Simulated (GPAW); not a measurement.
**Local fields in the sheet polarisability of GaBi (honeycomb monolayer)**

What do local fields do to the response of GaBi (honeycomb monolayer)?

Program: GPAW 26.7.0. Level of theory: LDA and many-body steps on it, plane waves. Results are calculated unless marked as measured.

### Step 1. Starting point

The cell holds 2 atoms: 1 Ga and 1 Bi. Cell: a = 4.394 Å, b = 4.394 Å, c = 11.400 Å, α = 90.0°, β = 90.0°, γ = 120.0°. Vacuum lies along c.

Coordinates:

```cif
data_structure
_symmetry_space_group_name_H-M 'P 1'
_symmetry_Int_Tables_number 1
_cell_length_a 4.3943
_cell_length_b 4.3943
_cell_length_c 11.4000
_cell_angle_alpha 90.000
_cell_angle_beta 90.000
_cell_angle_gamma 120.000
_cell_volume 190.64
loop_
_atom_site_label
_atom_site_type_symbol
_atom_site_fract_x
_atom_site_fract_y
_atom_site_fract_z
_atom_site_occupancy
Ga1 Ga 0.33333 0.66667 0.46685 1
Bi2 Bi 0.66667 0.33333 0.53314 1
```

The structure was relaxed with LDA. The runs that relaxed it are not among those shown. Spin-orbit coupling is left out unless a step names it.

### Step 2. Empty states on the mesh, 12×12×1 mesh, 253 bands

This step: GPAW 26.7.0; DFT, LDA, plane waves, PAW.

The sums over transitions need many empty states on a uniform mesh; this step solves for them.

File run.py:

```python
import json
import numpy as np
from gpaw.mpi import world
from gpaw import GPAW

calc = GPAW('gs.gpw').fixed_density(kpts={'size': (12, 12, 1), 'gamma': True},
    nbands=295,
    convergence={'bands': 253},
    txt='nscf.txt')
calc.write('full.gpw', mode='all')
res = {}
kpts = calc.get_ibz_k_points()
res['kpts'] = kpts
res['eigenvalues'] = [calc.get_eigenvalues(kpt=k) for k in range(len(kpts))]
res['n_electrons'] = calc.get_number_of_electrons()

if world.rank == 0:
    with open('result.json', 'w') as f:
        json.dump(res, f, default=lambda x: x.tolist())
```

Started as:

```bash
$ mpirun -n 4 gpaw python run.py
```

Numbers of over 12 decimals in the logs are rounded to 6 here.

The log of the run:

```text
Diagonalizing LCAO Hamiltonian
Converting LCAO to pw mode
convergence criteria:
- Maximum integral of absolute [eigenst]ate change: 4e-08 eV^2 / valence electron
maximum number of iterations: 100

SCF iterations
|iter     |     time |      energy | eigst |  dens |
|iter:   1|  |             | +4.60 |       |
|iter:   2|  |             | +3.41 |       |
|iter:   3|  |             | +2.29 |       |
[...]
|iter:  15|  |             | -6.99 |       |
|iter:  16|  |             | -7.33 |       |
|iter:  17|  |             | -7.60c|       |
SCF steps: 17
  __  _  _
 | _ |_)|_||  |
 |__||  | ||/\| - 26.7.0

Input parameters:
  mode=PW(ecut=450.000000),
  convergence={'bands': 253},
  gpts=array([24, 24, 56]),
  kpts=MonkhorstPack(size=(12, 12, 1), gamma=True),
  maxiter=100,
  nbands=295,
  occupations=Occupations(name='fermi-dirac', width=0.001, fixmagmom=False),
  parallel={},
  xc=XC(name='LDA')
# Writing to full.gpw (mode='all')
  [... matrices ...]

timing:  # [seconds]
  Total: 0.123  # ━━━━━━━━━━━━━━━━━━━━━━━━━━━━━━━━━━━━━━━━━━━━━━━━━━━━━━━━━━━
```

It took 4.7 min on 4 MPI ranks of Arm Neoverse V1, shared host; peak memory 1.4 GiB; 19 min of CPU time.

Numbers from this step:

* gap: 0.2021 eV
* k of the valence top: 0, 0, 0
* k of the conduction bottom: 0, 0, 0
* least direct gap: 0.2021 eV
* k points computed: 19
* lowest point of the top converged band, above the valence top: 67.1082 eV

On this mesh the gap is 0.202 eV.

### Step 3. RPA response

The response function is computed on a frequency grid, with local fields up to the given cutoff.

This step: linear response, RPA, on LDA, plane waves, PAW.

File run.py:

```python
import json
import numpy as np
from gpaw.mpi import world
from gpaw.response.df import DielectricFunction

df = DielectricFunction('full.gpw',
    ecut=50,
    nbands=253,
    eta=0.2,
    frequencies={'type': 'nonlinear', 'domega0': 0.05, 'omega2': 10.0},
    intraband=False,
    truncation='2D',
    txt='df.txt')
res = {'optical': {}, 'eels': []}
for d in 'x':
    y0, y = df.get_polarizability(direction=d, xc='RPA', filename=None)
    res['optical'][d] = [y0.real, y0.imag, y.real, y.imag]
res['w'] = df.get_frequencies()
for q_c in [[0.0833333333, 0, 0], [0.25, 0, 0], [0.5, 0, 0], [0.75, 0, 0], [1.25, 0, 0]]:
    res['eels'].append(df.get_eels_spectrum(q_c=q_c, xc='RPA', filename=None))

if world.rank == 0:
    with open('result.json', 'w') as f:
        json.dump(res, f, default=lambda x: x.tolist())
```

Started as:

```bash
$ mpirun -n 4 gpaw python run.py
```

The log of the run:

```text
Using integrator: PointIntegrator
NonLinearFrequencyDescriptor(from 0.000 to 92.610 eV, 384 points)
Nonperiodic BCs:  [False False  True]
Using integrator: PointIntegrator
NonLinearFrequencyDescriptor(from 0.000 to 92.610 eV, 384 points)
Nonperiodic BCs:  [False False  True]

Calculating chi0 body with:
    Ground state adapter containing:
    Number of spins: 1
    Number of kpoints: 144
    Number of irreducible kpoints: 19
    Number of completely occupied states: 9
    Number of partially occupied states: 9
    Occupied states memory: 4.4296875 M / cpu

    Linear response parametrization:
    q_c: [0.0, 0.0, 0.0]
    Number of frequency points: 384
    Planewave cutoff: 50.0
    Number of bands: 253
    Number of planewaves: 163
    Broadening (eta): 0.2
    comm.size: 4
    kncomm.size: 4
    blockcomm.size: 1

    Memory estimate of potentially large arrays:
        chi0_wGG: 155.677734375 M / cpu
Integrating chi0 body.

Symmetries of q_c:
    Direct symmetries (Uq -> q): 6
    Indirect symmetries (TUq -> q): 6
In total 12 allowed symmetries.

  [... matrices ...]
19 groups of equivalent kpoints. 86.805556% reduction.

Integral kind: spectral function

Calculating chi0 optical extensions with:
    Ground state adapter containing:
    Number of spins: 1
    Number of kpoints: 144
    Number of irreducible kpoints: 19
    Number of completely occupied states: 9
    Number of partially occupied states: 9
    Occupied states memory: 4.4296875 M / cpu

    Linear response parametrization:
    Number of frequency points: 384
    Planewave cutoff: 50.0
    Number of bands: 253
    Number of planewaves: 163
    Broadening (eta): 0.2
Integrating chi0 head and wings.

Symmetries of q_c:
    Direct symmetries (Uq -> q): 6
    Indirect symmetries (TUq -> q): 6
In total 12 allowed symmetries.

  [... matrices ...]
19 groups of equivalent kpoints. 86.805556% reduction.

Integral kind: spectral function wings

Calculating chi0 body with:
    Ground state adapter containing:
    Number of spins: 1
    Number of kpoints: 144
    Number of irreducible kpoints: 19
    Number of completely occupied states: 9
    Number of partially occupied states: 9
    Occupied states memory: 4.4296875 M / cpu

    Linear response parametrization:
    q_c: [0.0833333333, 0.0, 0.0]
    Number of frequency points: 384
    Planewave cutoff: 50.0
    Number of bands: 253
    Number of planewaves: 161
    Broadening (eta): 0.2
    comm.size: 4
    kncomm.size: 4
    blockcomm.size: 1

    Memory estimate of potentially large arrays:
        chi0_wGG: 151.880859375 M / cpu
Integrating chi0 body.

Symmetries of q_c:
    Direct symmetries (Uq -> q): 2
    Indirect symmetries (TUq -> q): 0
In total 2 allowed symmetries.

  [... matrices ...]
78 groups of equivalent kpoints. 45.833333% reduction.

Integral kind: spectral function

[... 4 further calls ...]
```

Elapsed: 2.6 min, on 4 MPI ranks; peak memory 2.9 GiB.

Numbers from this step:

* static polarisability of the sheet (Å): 95.47
* the same without local fields: 98.50

The static value is 95.47.

The Im polarisability of the sheet has structure finer than the step of the table below, so its rows give means over 2 eV, whole bins alone (the curve runs from 0 to 39.8 eV). Peaks (eV: height): xx, no local fields 0.2: 72.5; xx, local fields 0.2: 70.9.

RPA, broadening 0.2 eV. Im polarisability of the sheet against photon energy; means over each step:

| photon energy (eV) | xx, no local fields (Å) | xx, local fields (Å) |
| --- | --- | --- |
| 2 | 7.52 | 6.71 |
| 4 | 3.70 | 3.41 |
| 6 | 1.21 | 1.17 |
| 8 | 0.413 | 0.453 |
| 10 | 0.179 | 0.190 |
| 12 | 0.125 | 0.111 |
| 14 | 0.0811 | 0.0753 |
| 16 | 0.0633 | 0.0576 |
| 18 | 0.0359 | 0.0424 |
| 20 | 0.0278 | 0.0283 |
| 22 | 0.0255 | 0.0225 |
| 24 | 0.0513 | 0.0465 |
| 26 | 0.0285 | 0.0313 |
| 28 | 0.0334 | 0.0317 |
| 30 | 0.0259 | 0.0253 |
| 32 | 0.0277 | 0.0250 |
| 34 | 0.0269 | 0.0267 |
| 36 | 0.0204 | 0.0211 |
| 38 | 0.0215 | 0.0208 |

### Step 4. RPA response, local-field cutoff (12×12×1 mesh, 253 bands, screening to 5 eV, broadening 0.2 eV)

Edit run.py of step 3 so:

```diff
@@ -6,3 +6,3 @@
 df = DielectricFunction('full.gpw',
-    ecut=50,
+    ecut=5,
     nbands=253,
@@ -18,3 +18,3 @@
 res['w'] = df.get_frequencies()
-for q_c in [[0.0833333333, 0, 0], [0.25, 0, 0], [0.5, 0, 0], [0.75, 0, 0], [1.25, 0, 0]]:
+for q_c in [[0.5, 0, 0]]:
     res['eels'].append(df.get_eels_spectrum(q_c=q_c, xc='RPA', filename=None))
```

Started as:

```bash
$ mpirun -n 4 gpaw python run.py
```

The log of the run:

```text
Using integrator: PointIntegrator
NonLinearFrequencyDescriptor(from 0.000 to 92.610 eV, 384 points)
Nonperiodic BCs:  [False False  True]
Using integrator: PointIntegrator
NonLinearFrequencyDescriptor(from 0.000 to 92.610 eV, 384 points)
Nonperiodic BCs:  [False False  True]

Calculating chi0 body with:
    Ground state adapter containing:
    Number of spins: 1
    Number of kpoints: 144
    Number of irreducible kpoints: 19
    Number of completely occupied states: 9
    Number of partially occupied states: 9
    Occupied states memory: 4.4296875 M / cpu

    Linear response parametrization:
    q_c: [0.0, 0.0, 0.0]
    Number of frequency points: 384
    Planewave cutoff: 5.0
    Number of bands: 253
    Number of planewaves: 5
    Broadening (eta): 0.2
    comm.size: 4
    kncomm.size: 4
    blockcomm.size: 1

    Memory estimate of potentially large arrays:
        chi0_wGG: 0.146484375 M / cpu
Integrating chi0 body.

Symmetries of q_c:
    Direct symmetries (Uq -> q): 6
    Indirect symmetries (TUq -> q): 6
In total 12 allowed symmetries.

  [... matrices ...]
19 groups of equivalent kpoints. 86.805556% reduction.

Integral kind: spectral function

Calculating chi0 optical extensions with:
    Ground state adapter containing:
    Number of spins: 1
    Number of kpoints: 144
    Number of irreducible kpoints: 19
    Number of completely occupied states: 9
    Number of partially occupied states: 9
    Occupied states memory: 4.4296875 M / cpu

    Linear response parametrization:
    Number of frequency points: 384
    Planewave cutoff: 5.0
    Number of bands: 253
    Number of planewaves: 5
    Broadening (eta): 0.2
Integrating chi0 head and wings.

Symmetries of q_c:
    Direct symmetries (Uq -> q): 6
    Indirect symmetries (TUq -> q): 6
In total 12 allowed symmetries.

  [... matrices ...]
19 groups of equivalent kpoints. 86.805556% reduction.

Integral kind: spectral function wings

Calculating chi0 body with:
    Ground state adapter containing:
    Number of spins: 1
    Number of kpoints: 144
    Number of irreducible kpoints: 19
    Number of completely occupied states: 9
    Number of partially occupied states: 9
    Occupied states memory: 4.4296875 M / cpu

    Linear response parametrization:
    q_c: [0.5, 0.0, 0.0]
    Number of frequency points: 384
    Planewave cutoff: 5.0
    Number of bands: 253
    Number of planewaves: 6
    Broadening (eta): 0.2
    comm.size: 4
    kncomm.size: 4
    blockcomm.size: 1

    Memory estimate of potentially large arrays:
        chi0_wGG: 0.2109375 M / cpu
Integrating chi0 body.

Symmetries of q_c:
    Direct symmetries (Uq -> q): 2
    Indirect symmetries (TUq -> q): 2
In total 4 allowed symmetries.

  [... matrices ...]
43 groups of equivalent kpoints. 70.138889% reduction.

Integral kind: spectral function
```

Wall time 37 s (4 MPI ranks); peak memory 1.6 GiB.

Numbers from this step:

| Property | Result |
| --- | --- |
| static polarisability of the sheet (Å) | 98.50 |
| the same without local fields | 98.50 |

The static value is 98.50.

The Im polarisability of the sheet has structure finer than the step of the table below, so its rows give means over 1 eV, whole bins alone (the curve runs from 0 to 39.8 eV). Peaks (eV: height): xx, no local fields 0.2: 72.5; xx, local fields 0.2: 72.5.

RPA, broadening 0.2 eV. Table of Im polarisability of the sheet by photon energy; means over each step:

| photon energy (eV) | xx, no local fields (Å) | xx, local fields (Å) |
| --- | --- | --- |
| 1 | 9.99 | 9.99 |
| 2 | 7.70 | 7.70 |
| 3 | 6.03 | 6.03 |
| 4 | 3.76 | 3.76 |
| 5 | 1.81 | 1.81 |
| 6 | 1.19 | 1.19 |
| 7 | 0.694 | 0.694 |
| 8 | 0.391 | 0.391 |
| 9 | 0.249 | 0.249 |
| 10 | 0.171 | 0.171 |
| 11 | 0.136 | 0.136 |
| 12 | 0.122 | 0.122 |
| 13 | 0.107 | 0.107 |
| 14 | 0.0767 | 0.0767 |
| 15 | 0.0715 | 0.0715 |
| 16 | 0.0632 | 0.0632 |
| 17 | 0.0511 | 0.0511 |
| 18 | 0.0329 | 0.0329 |
| 19 | 0.0320 | 0.0320 |
| 20 | 0.0269 | 0.0269 |
| 21 | 0.0258 | 0.0258 |
| 22 | 0.0242 | 0.0242 |
| 23 | 0.0407 | 0.0407 |
| 24 | 0.0571 | 0.0571 |
| 25 | 0.0333 | 0.0333 |
| 26 | 0.0274 | 0.0274 |
| 27 | 0.0320 | 0.0320 |
| 28 | 0.0338 | 0.0338 |
| 29 | 0.0300 | 0.0300 |
| 30 | 0.0254 | 0.0254 |
| 31 | 0.0251 | 0.0251 |
| 32 | 0.0280 | 0.0280 |
| 33 | 0.0299 | 0.0299 |
| 34 | 0.0265 | 0.0265 |
| 35 | 0.0237 | 0.0237 |
| 36 | 0.0202 | 0.0202 |
| 37 | 0.0201 | 0.0201 |
| 38 | 0.0216 | 0.0216 |
| 39 | 0.0211 | 0.0211 |

### Step 5. RPA response, fewer bands (12×12×1 mesh, 14 bands, screening to 50 eV, broadening 0.2 eV)

Edit run.py of step 4 so:

```diff
@@ -6,4 +6,4 @@
 df = DielectricFunction('full.gpw',
-    ecut=5,
-    nbands=253,
+    ecut=50,
+    nbands=14,
     eta=0.2,
@@ -18,3 +18,3 @@
 res['w'] = df.get_frequencies()
-for q_c in [[0.5, 0, 0]]:
+for q_c in []:
     res['eels'].append(df.get_eels_spectrum(q_c=q_c, xc='RPA', filename=None))
```

Started as:

```bash
$ mpirun -n 4 gpaw python run.py
```

The log of the run:

```text
Using integrator: PointIntegrator
NonLinearFrequencyDescriptor(from 0.000 to 29.124 eV, 265 points)
Nonperiodic BCs:  [False False  True]
Using integrator: PointIntegrator
NonLinearFrequencyDescriptor(from 0.000 to 29.124 eV, 265 points)
Nonperiodic BCs:  [False False  True]

Calculating chi0 body with:
    Ground state adapter containing:
    Number of spins: 1
    Number of kpoints: 144
    Number of irreducible kpoints: 19
    Number of completely occupied states: 9
    Number of partially occupied states: 9
    Occupied states memory: 4.4296875 M / cpu

    Linear response parametrization:
    q_c: [0.0, 0.0, 0.0]
    Number of frequency points: 265
    Planewave cutoff: 50.0
    Number of bands: 14
    Number of planewaves: 163
    Broadening (eta): 0.2
    comm.size: 4
    kncomm.size: 4
    blockcomm.size: 1

    Memory estimate of potentially large arrays:
        chi0_wGG: 107.433853 M / cpu
Integrating chi0 body.

Symmetries of q_c:
    Direct symmetries (Uq -> q): 6
    Indirect symmetries (TUq -> q): 6
In total 12 allowed symmetries.

  [... matrices ...]
19 groups of equivalent kpoints. 86.805556% reduction.

Integral kind: spectral function

Calculating chi0 optical extensions with:
    Ground state adapter containing:
    Number of spins: 1
    Number of kpoints: 144
    Number of irreducible kpoints: 19
    Number of completely occupied states: 9
    Number of partially occupied states: 9
    Occupied states memory: 4.4296875 M / cpu

    Linear response parametrization:
    Number of frequency points: 265
    Planewave cutoff: 50.0
    Number of bands: 14
    Number of planewaves: 163
    Broadening (eta): 0.2
Integrating chi0 head and wings.

Symmetries of q_c:
    Direct symmetries (Uq -> q): 6
    Indirect symmetries (TUq -> q): 6
In total 12 allowed symmetries.

  [... matrices ...]
19 groups of equivalent kpoints. 86.805556% reduction.

Integral kind: spectral function wings
```

Wall time 6.5 s (4 MPI ranks); peak memory 1.9 GiB; 26 s of CPU time.

This step gave:

- static polarisability of the sheet (Å): 94.92
- the same without local fields: 98.43

[end of part 1 of 2]

[Paths, hosts, dates, memory and timing lines, banners, echoed tables and standing remarks are left out of the program output.]

[Logs are printed without paths, hosts, clocks, repeated set-up lines and the standing remarks that a program may print on its own settings, such as how far it seeks lower states.]

[Runs of the session that timed out or met a known fault of the program may be left out.]

[Hosts, paths, dates, database ids (printed as entryN), source tags and the programs' standing remarks are cut or masked in the printed files.]
